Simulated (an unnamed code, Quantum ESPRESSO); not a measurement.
# Work function of Sr(111), 5 layers, part 3 of 6

Wanted: work functions and the surface dipole of Sr(111), 5 layers at several levels, with their cost.

Quantum ESPRESSO 7.5; plane-wave DFT, PBE, GBRV ultrasoft pseudopotentials; geometry and cross-check by the unnamed code with PAW datasets.

So far. Step 4 (Electrostatic potential): A straight line through the vacuum has a slope of 4 meV/Å; the tail of the density may enter that fit. Step 5 (Planar and running averages): Where the running mean is not flat inside, average.x's window, rounded to the grid, doesn't match the spacings there.

## (6) Density by pp.x

The density shows how far the electrons spill into the vacuum.

rho.in reads:

```
&inputpp
  prefix = 'scf'
  outdir = './out'
  filplot = 'rho.dat'
  plot_num = 0
/
```

Started as:

```console
> OMP_NUM_THREADS=1 mpirun -n 4 pp.x -in rho.in > rho.out
```

What it wrote:

```text
[banner, memory and clock lines left out]
Program POST-PROC v.7.5 starts

          URL

     ./out/scf.save/

     IMPORTANT: XC functional enforced from input :
     Exchange-correlation= PBE
                           (   1   4   3   4   0   0   0)
     Any further DFT definition will be discarded
     Please, verify this is what you really want

     Check: negative core charge=   -0.000001

     negative rho (up, down):  3.324E-01 0.000E+00

     Calling punch_plot, plot_num =   0
     Writing data to file  rho.dat
     Message from routine chdens:
     namelist plot not found or invalid, exiting
```

Read from the output:

| Property | Result |
| --- | --- |
| electrons by integration | 50.00 e |

Mean over planes. Valence density, planar mean against z:

```
z (Å)  valence density, planar mean (e/Å³)
    2                               6.6e-6
    3                               4.6e-5
    4                               3.0e-4
    5                              0.00185
    6                              0.00915
    7                               0.0490
    8                                0.384
    9                                0.125
   10                               0.0442
   11                                0.284
   12                                0.338
   13                               0.0443
   14                               0.0794
   15                                0.372
   16                               0.0878
   17                               0.0434
   18                                0.317
   19                                0.308
   20                               0.0448
   21                                0.110
   22                                0.381
   23                               0.0540
   24                              0.00972
   25                              0.00198
   26                               3.3e-4
   27                               4.9e-5
   28                               7.2e-6
```

Valence density in the ca plane at fractional y = 0.667, with atoms of Sr within 0.2 Å of it. It is the smooth field of the valence electrons, not physical close to the nuclei.

Ten steps, logarithmic in the rise over the least value, from '0' (-0.7 e/Å³) to '9' (2.4 e/Å³), each cell a mean:
```
66666666666666666667777766666666666666666666
66666666666666666677999876666666666666666666
66666666666666666678999977666666666666666666
66666666666666666779909977666666666666666666
66666666666666666678999977666666666666666666
66666666666666666677898776666666666666666666
66666666666666666667777766666666666666666666
67776666667777666666666666666777766666666666
77777666667777666666666666666777766666666666
77777666667777666666666666666777766666666666
67776666666777666666666666666777766666666666
```
Columns run along c (16.0 Å, from fractional 0.36 to 0.90 of the cell), rows up along a (4.3 Å). Atoms in or near the plane, at fractional coordinates: Sr at (0.62, 0.67).

The density integrates to 50.000 electrons, as the 50 of the input ask.

## (7) Projections on atomic orbitals

projwfc.x splits the states by atom and orbital; the spilling says how much the atomic basis misses.

pdos.in reads:

```
&projwfc
  prefix = 'scf'
  outdir = './out'
  filpdos = 'pdos'
  Emin = -6.091
  Emax = 5.909
  DeltaE = 0.1
  ngauss = 0
  degauss = 0.01
/
```

Started as:

```console
> OMP_NUM_THREADS=1 mpirun -n 4 projwfc.x -in pdos.in > pdos.out
```

What it wrote:

```text
[banner, memory and clock lines left out]
Program PROJWFC v.7.5 starts

          URL

     ./out/scf.save/

     IMPORTANT: XC functional enforced from input :
     Exchange-correlation= PBE
                           (   1   4   3   4   0   0   0)
     Any further DFT definition will be discarded
     Please, verify this is what you really want

     Check: negative core charge=   -0.000001

     negative rho (up, down):  3.324E-01 0.000E+00

     Gaussian broadening (read from input): ngauss,degauss=   0    0.010000

     Calling projwave ....
     one sub-group per band group will be used

     linear algebra parallelized on   4 procs

  Problem Sizes
  natomwfc =           65
  nx       =           33
  nbnd     =           30
  nkstot   =            7
  npwx     =         3532
  nkb      =           90

     Atomic states used for projection
     (read from pseudopotential files):

     state #   1: atom   1 (Sr ), wfc  1 (l=0 m= 1)
     state #   2: atom   1 (Sr ), wfc  2 (l=1 m= 1)
     state #   3: atom   1 (Sr ), wfc  2 (l=1 m= 2)
     state #   4: atom   1 (Sr ), wfc  2 (l=1 m= 3)
     state #   5: atom   1 (Sr ), wfc  3 (l=2 m= 1)
     state #   6: atom   1 (Sr ), wfc  3 (l=2 m= 2)
     state #   7: atom   1 (Sr ), wfc  3 (l=2 m= 3)
     state #   8: atom   1 (Sr ), wfc  3 (l=2 m= 4)
     state #   9: atom   1 (Sr ), wfc  3 (l=2 m= 5)
     state #  10: atom   1 (Sr ), wfc  4 (l=0 m= 1)
     state #  11: atom   1 (Sr ), wfc  5 (l=1 m= 1)
     state #  12: atom   1 (Sr ), wfc  5 (l=1 m= 2)
     state #  13: atom   1 (Sr ), wfc  5 (l=1 m= 3)
     state #  14: atom   2 (Sr ), wfc  1 (l=0 m= 1)
     state #  15: atom   2 (Sr ), wfc  2 (l=1 m= 1)
     state #  16: atom   2 (Sr ), wfc  2 (l=1 m= 2)
     state #  17: atom   2 (Sr ), wfc  2 (l=1 m= 3)
     state #  18: atom   2 (Sr ), wfc  3 (l=2 m= 1)
     state #  19: atom   2 (Sr ), wfc  3 (l=2 m= 2)
     state #  20: atom   2 (Sr ), wfc  3 (l=2 m= 3)
     state #  21: atom   2 (Sr ), wfc  3 (l=2 m= 4)
     state #  22: atom   2 (Sr ), wfc  3 (l=2 m= 5)
     state #  23: atom   2 (Sr ), wfc  4 (l=0 m= 1)
     state #  24: atom   2 (Sr ), wfc  5 (l=1 m= 1)
     state #  25: atom   2 (Sr ), wfc  5 (l=1 m= 2)
     state #  26: atom   2 (Sr ), wfc  5 (l=1 m= 3)
     state #  27: atom   3 (Sr ), wfc  1 (l=0 m= 1)
     state #  28: atom   3 (Sr ), wfc  2 (l=1 m= 1)
     state #  29: atom   3 (Sr ), wfc  2 (l=1 m= 2)
     state #  30: atom   3 (Sr ), wfc  2 (l=1 m= 3)
     state #  31: atom   3 (Sr ), wfc  3 (l=2 m= 1)
     state #  32: atom   3 (Sr ), wfc  3 (l=2 m= 2)
     state #  33: atom   3 (Sr ), wfc  3 (l=2 m= 3)
     state #  34: atom   3 (Sr ), wfc  3 (l=2 m= 4)
     state #  35: atom   3 (Sr ), wfc  3 (l=2 m= 5)
     state #  36: atom   3 (Sr ), wfc  4 (l=0 m= 1)
     state #  37: atom   3 (Sr ), wfc  5 (l=1 m= 1)
     state #  38: atom   3 (Sr ), wfc  5 (l=1 m= 2)
     state #  39: atom   3 (Sr ), wfc  5 (l=1 m= 3)
     state #  40: atom   4 (Sr ), wfc  1 (l=0 m= 1)
     state #  41: atom   4 (Sr ), wfc  2 (l=1 m= 1)
     state #  42: atom   4 (Sr ), wfc  2 (l=1 m= 2)
     state #  43: atom   4 (Sr ), wfc  2 (l=1 m= 3)
     state #  44: atom   4 (Sr ), wfc  3 (l=2 m= 1)
     state #  45: atom   4 (Sr ), wfc  3 (l=2 m= 2)
     state #  46: atom   4 (Sr ), wfc  3 (l=2 m= 3)
     state #  47: atom   4 (Sr ), wfc  3 (l=2 m= 4)
     state #  48: atom   4 (Sr ), wfc  3 (l=2 m= 5)
     state #  49: atom   4 (Sr ), wfc  4 (l=0 m= 1)
     state #  50: atom   4 (Sr ), wfc  5 (l=1 m= 1)
     state #  51: atom   4 (Sr ), wfc  5 (l=1 m= 2)
     state #  52: atom   4 (Sr ), wfc  5 (l=1 m= 3)
     state #  53: atom   5 (Sr ), wfc  1 (l=0 m= 1)
     state #  54: atom   5 (Sr ), wfc  2 (l=1 m= 1)
     state #  55: atom   5 (Sr ), wfc  2 (l=1 m= 2)
     state #  56: atom   5 (Sr ), wfc  2 (l=1 m= 3)
     state #  57: atom   5 (Sr ), wfc  3 (l=2 m= 1)
     state #  58: atom   5 (Sr ), wfc  3 (l=2 m= 2)
     state #  59: atom   5 (Sr ), wfc  3 (l=2 m= 3)
     state #  60: atom   5 (Sr ), wfc  3 (l=2 m= 4)
     state #  61: atom   5 (Sr ), wfc  3 (l=2 m= 5)
     state #  62: atom   5 (Sr ), wfc  4 (l=0 m= 1)
     state #  63: atom   5 (Sr ), wfc  5 (l=1 m= 1)
     state #  64: atom   5 (Sr ), wfc  5 (l=1 m= 2)
     state #  65: atom   5 (Sr ), wfc  5 (l=1 m= 3)

[... projections of each state ...]
Lowdin Charges:

     Atom #   1: total charge =   9.9867, s =  2.4921,
     Atom #   1: total charge =   9.9867, p =  6.7202, pz=  2.1806, px=  2.2698, py=  2.2698,
     Atom #   1: total charge =   9.9867, d =  0.7745, dz2=  0.1126, dxz=  0.1151, dyz=  0.1151, dx2-y2=  0.2158, dxy=  0.2158,
     Atom #   2: total charge =  10.0067, s =  2.3587,
     Atom #   2: total charge =  10.0067, p =  6.7233, pz=  2.2370, px=  2.2432, py=  2.2432,
     Atom #   2: total charge =  10.0067, d =  0.9247, dz2=  0.1803, dxz=  0.1885, dyz=  0.1885, dx2-y2=  0.1837, dxy=  0.1837,
     Atom #   3: total charge =   9.9910, s =  2.3639,
     Atom #   3: total charge =   9.9910, p =  6.7157, pz=  2.2308, px=  2.2424, py=  2.2424,
     Atom #   3: total charge =   9.9910, d =  0.9115, dz2=  0.1701, dxz=  0.1936, dyz=  0.1936, dx2-y2=  0.1771, dxy=  0.1771,
     Atom #   4: total charge =  10.0067, s =  2.3587,
     Atom #   4: total charge =  10.0067, p =  6.7233, pz=  2.2370, px=  2.2432, py=  2.2432,
     Atom #   4: total charge =  10.0067, d =  0.9247, dz2=  0.1803, dxz=  0.1885, dyz=  0.1885, dx2-y2=  0.1837, dxy=  0.1837,
     Atom #   5: total charge =   9.9867, s =  2.4921,
     Atom #   5: total charge =   9.9867, p =  6.7202, pz=  2.1806, px=  2.2698, py=  2.2698,
     Atom #   5: total charge =   9.9867, d =  0.7745, dz2=  0.1126, dxz=  0.1151, dyz=  0.1151, dx2-y2=  0.2158, dxy=  0.2158,
     Spilling Parameter:   0.0004
```

Numbers from this step:

| Quantity | Value |
| --- | --- |
| spilling of the projection | 4.00e-4 |

Projected DOS an atom over height of the atomic layer and energy from the Fermi level. Columns are the atomic layers from the bottom up.

Values in states/eV, 22 rows by 5 columns, each cell a mean:
```
2.23 2.07 1.90 2.07 2.23
1.45 1.43 1.41 1.43 1.45
0.83 0.70 0.72 0.70 0.83
0.96 0.89 0.87 0.89 0.96
0.82 1.03 1.01 1.03 0.82
0.54 0.40 0.49 0.40 0.54
0.44 0.46 0.34 0.46 0.44
0.42 0.47 0.53 0.47 0.42
0.22 0.21 0.12 0.21 0.22
0.16 0.25 0.26 0.25 0.16
0.02 0.04 0.05 0.04 0.02
0.00 0.00 0.00 0.00 0.00
0.00 0.00 0.00 0.00 0.00
0.00 0.00 0.00 0.00 0.00
0.00 0.00 0.00 0.00 0.00
0.00 0.00 0.00 0.00 0.00
0.00 0.00 0.00 0.00 0.00
0.00 0.00 0.00 0.00 0.00
0.00 0.00 0.00 0.00 0.00
0.00 0.00 0.00 0.00 0.00
0.00 0.00 0.00 0.00 0.00
0.00 0.00 0.00 0.00 0.00
```
Columns: height of the atomic layer (Å) from 8.15 to 21.9; rows upwards: energy from the Fermi level (eV) from -8 to 0.5.

The atomic orbitals miss 0.0 % of the occupied states; for empty states the projections can miss much more.

## (8) Ground state: open boundaries by the effective screening medium

Open boundaries by another road: assume_isolated = 'esm' with bc1, the slab centred on z = 0.

esm.in reads:

```
&control
  prefix = 'esm'
  outdir = './out'
  pseudo_dir = './pseudo'
  calculation = 'scf'
  tprnfor = .true.
/
&system
  ibrav = 0
  nat = 5
  ntyp = 1
  ecutwfc = 40
  ecutrho = 200
  occupations = 'smearing'
  smearing = 'mv'
  degauss = 0.02
  assume_isolated = 'esm'
  esm_bc = 'bc1'
/
&electrons
  conv_thr = 1e-07
  mixing_beta = 0.4
  electron_maxstep = 120
  mixing_mode = 'local-TF'
/
ATOMIC_SPECIES
  Sr  87.6200  sr_pbe_v1.uspp.F.UPF
CELL_PARAMETERS angstrom
  4.29920922958954 0.00000000000000 0.00000000000000
  2.14960461479477 3.72322440900906 0.00000000000000
  0.00000000000000 0.00000000000000 30.04115854670000
ATOMIC_POSITIONS crystal
  Sr  0.666666666667 0.666666666667 -0.228798133959
  Sr  0.000000000000 -0.000000000000 -0.115468929732
  Sr  0.333333333333 0.333333333333 0.000000120926
  Sr  0.666666666667 0.666666666667 0.115469063645
  Sr  0.000000000000 -0.000000000000 0.228798133959
K_POINTS automatic
  6 6 1 0 0 0
```

Started as:

```console
> OMP_NUM_THREADS=1 mpirun -n 4 pw.x -nk 2 -in esm.in > esm.out
```

What it wrote:

```text
[banner, memory and clock lines left out]
Program PWSCF v.7.5 starts
[citation notice left out]

[...]
Message from routine setup:
[...]
bravais-lattice index     =            0
     lattice parameter (alat)  =       8.1243  a.u.
     unit-cell volume          =    3245.0476 (a.u.)^3
     number of atoms/cell      =            5
     number of atomic types    =            1
     number of electrons       =        50.00
     number of Kohn-Sham states=           30
     kinetic-energy cutoff     =      40.0000  Ry
     charge density cutoff     =     200.0000  Ry
     scf convergence threshold =      1.0E-07
     mixing beta               =       0.4000
     number of iterations used =            8  local-TF  mixing
     Exchange-correlation= SLA  PW   PBE  PBE
                           (   1   4   3   4   0   0   0)

     Effective Screening Medium Method
     Boundary Conditions: Vacuum-Slab-Vacuum
     total charge in unit cell        =   0.0000
     grid points for fit at edges     =        4

[...]
PseudoPot. # 1 for Sr read from file:
     ./pseudo/sr_pbe_v1.uspp.F.UPF
     Pseudo is Ultrasoft + core correction, Zval = 10.0
     Generated by new atomic code, or converted to UPF format
     Using radial grid of  883 points,  6 beta functions with:
                l(1) =   0
                l(2) =   0
                l(3) =   1
                l(4) =   1
                l(5) =   2
                l(6) =   2
     Q(r) pseudized with  6 coefficients,  rinner =    1.400   1.400   1.400
                                                       1.400   1.400

     atomic species   valence    mass     pseudopotential
     Sr               10.00    87.62000     Sr( 1.00)

     12 Sym. Ops., with inversion, found ( 6 have fractional translation)

[...]
number of k points=     7  Marzari-Vanderbilt smearing, width (Ry)=  0.0200
[...]
Dense  grid:   155067 G-vectors     FFT dimensions: (  45,  45, 256)

     Smooth grid:   111073 G-vectors     FFT dimensions: (  36,  36, 240)

     Check: negative core charge=   -0.000001

     Initial potential from superposition of free atoms

     starting charge      49.8317, renormalised to      50.0000

     negative rho (up, down):  3.205E-01 0.000E+00
     Starting wfcs are   65 randomized atomic wfcs

     Self-consistent Calculation

     iteration #  1     ecut=    40.00 Ry     beta= 0.40
     Davidson diagonalization with overlap
     ethr =  1.00E-02,  avg # of iterations =  2.0

     negative rho (up, down):  3.219E-01 0.000E+00

     total energy              =    -350.66109244 Ry
     estimated scf accuracy    <       0.70902631 Ry

     iteration #  2     ecut=    40.00 Ry     beta= 0.40
[...]
negative rho (up, down):  3.256E-01 0.000E+00

[...]
total energy              =    -350.61226324 Ry
     estimated scf accuracy    <       0.42872801 Ry

     iteration #  3     ecut=    40.00 Ry     beta= 0.40
[...]
negative rho (up, down):  3.279E-01 0.000E+00

[...]
total energy              =    -350.63358151 Ry
     estimated scf accuracy    <       0.03105148 Ry

     iteration #  4     ecut=    40.00 Ry     beta= 0.40
[...]
c_bands:  2 eigenvalues not converged
     c_bands:  2 eigenvalues not converged
[...]
negative rho (up, down):  3.280E-01 0.000E+00

[...]
total energy              =    -350.67795501 Ry
     estimated scf accuracy    <       0.04099054 Ry

     iteration #  5     ecut=    40.00 Ry     beta= 0.40
[...]
negative rho (up, down):  3.290E-01 0.000E+00

[...]
total energy              =    -350.67648157 Ry
     estimated scf accuracy    <       0.02549953 Ry

     iteration #  6     ecut=    40.00 Ry     beta= 0.40
[...]
negative rho (up, down):  3.337E-01 0.000E+00

[...]
total energy              =    -350.67449763 Ry
     estimated scf accuracy    <       0.01085376 Ry

[...]
iteration # 26     ecut=    40.00 Ry     beta= 0.40
[...]
negative rho (up, down):  3.324E-01 0.000E+00

[...]
total energy              =    -350.67628210 Ry
     estimated scf accuracy    <       0.00000190 Ry

     iteration # 27     ecut=    40.00 Ry     beta= 0.40
[...]
c_bands:  1 eigenvalues not converged
     c_bands:  1 eigenvalues not converged
[...]
negative rho (up, down):  3.324E-01 0.000E+00

[...]
total energy              =    -350.67628034 Ry
     estimated scf accuracy    <       0.00000425 Ry

     iteration # 28     ecut=    40.00 Ry     beta= 0.40
[...]
negative rho (up, down):  3.324E-01 0.000E+00

[...]
total energy              =    -350.67628841 Ry
     estimated scf accuracy    <       0.00000032 Ry

     iteration # 29     ecut=    40.00 Ry     beta= 0.40
[...]
negative rho (up, down):  3.324E-01 0.000E+00

[...]
End of self-consistent calculation

          k = 0.0000 0.0000 0.0000 ( 13873 PWs)   bands (ev):

   -39.6000 -39.5999 -39.2635 -39.2236 -39.2230 -21.6473 -21.6471 -21.4767
   -21.4767 -21.4765 -21.4765 -21.3143 -21.2227 -21.1755 -21.1755 -21.1711
   -21.1343 -21.1343 -21.1319 -21.1319  -6.1908  -5.8858  -5.3585  -4.6902
    -4.0530  -2.5456  -2.3394  -1.9782  -1.4957  -0.9242

          k = 0.0000 0.1925 0.0000 ( 13822 PWs)   bands (ev):

   -39.5980 -39.5978 -39.2613 -39.2215 -39.2210 -21.6417 -21.6415 -21.5119
   -21.5117 -21.4850 -21.4848 -21.3041 -21.2338 -21.1964 -21.1848 -21.1809
   -21.1667 -21.1592 -21.1426 -21.1392  -5.8107  -5.5143  -4.9980  -4.3364
    -3.6882  -2.5266  -2.2291  -1.9007  -1.5279  -1.1468

[...]
the Fermi energy is    -2.6480 ev

!    total energy              =    -350.67629637 Ry
     estimated scf accuracy    <       0.00000003 Ry
     smearing contrib. (-TS)   =      -0.00469968 Ry
     internal energy E=F+TS    =    -350.67159669 Ry

     The total energy is F=E-TS. E is the sum of the following terms:
     one-electron contribution =    5740.94005928 Ry
     hartree contribution      =   -2880.07629758 Ry
     xc contribution           =     -90.56517449 Ry
     ewald contribution        =   -3120.97018389 Ry

     convergence has been achieved in  29 iterations

     negative rho (up, down):  3.324E-01 0.000E+00

     Forces acting on atoms (cartesian axes, Ry/au):

     atom    1 type  1   force =     0.00000000    0.00000000   -0.00034432
     atom    2 type  1   force =     0.00000000    0.00000000   -0.00004122
     atom    3 type  1   force =     0.00000000    0.00000000    0.00000000
     atom    4 type  1   force =     0.00000000    0.00000000    0.00004122
     atom    5 type  1   force =     0.00000000    0.00000000    0.00034432

     Total force =     0.000490     Total SCF correction =     0.000247
     SCF correction compared to forces is large: reduce conv_thr to get better values

[...]
```

This step gave:

```
free energy                                                    : -4771.1941 eV
Fermi energy                                                   : -2.648 eV
vacuum line at the lower end of the cell, over the Fermi level : 2.648 eV
vacuum line at the upper end of the cell, over the Fermi level : 2.648 eV
```

Electrostatic potential energy of an electron; zero at the Fermi level. Potential energy, planar mean against z:

```
z (Å)  potential energy, planar mean (eV)
  -15                                2.65
  -14                                2.65
  -13                                2.65
  -12                                2.65
  -11                                2.63
  -10                                2.55
   -9                                2.02
   -8                              -0.517
   -7                               -14.2
   -6                               -1.74
   -5                                1.32
   -4                               -6.78
   -3                               -8.15
   -2                                1.28
   -1                              -0.696
    0                               -14.8
    1                              -0.696
    2                                1.28
    3                               -8.15
    4                               -6.78
    5                                1.32
    6                               -1.74
    7                               -14.2
    8                              -0.518
    9                                2.02
   10                                2.54
   11                                2.63
   12                                2.65
   13                                2.65
   14                                2.65
```

The vacuum levels are read from the outermost 0.7 Å of the cell on either side.

The run needed 29 iterations to bring the estimated error under 1e-07 Ry; the largest force on any atom, held or free, is 0.01 eV/Å.

The upper level is 2.648 eV against 2.648 eV from the periodic run.

[end of part 3 of 6]

[Logs are printed without paths, hosts, clocks, repeated set-up lines and the standing remarks that a program may print on its own settings, such as how far it seeks lower states.]

[Hosts, paths, dates, database ids (printed as entryN), source tags and the programs' standing remarks are cut or masked in the printed files.]

[Maps of the electrostatic potential energy from the unnamed code leave out the sawtooth potential of an applied field or a dipole correction, so their vacuum need not be flat; planar profiles and work functions include it.]
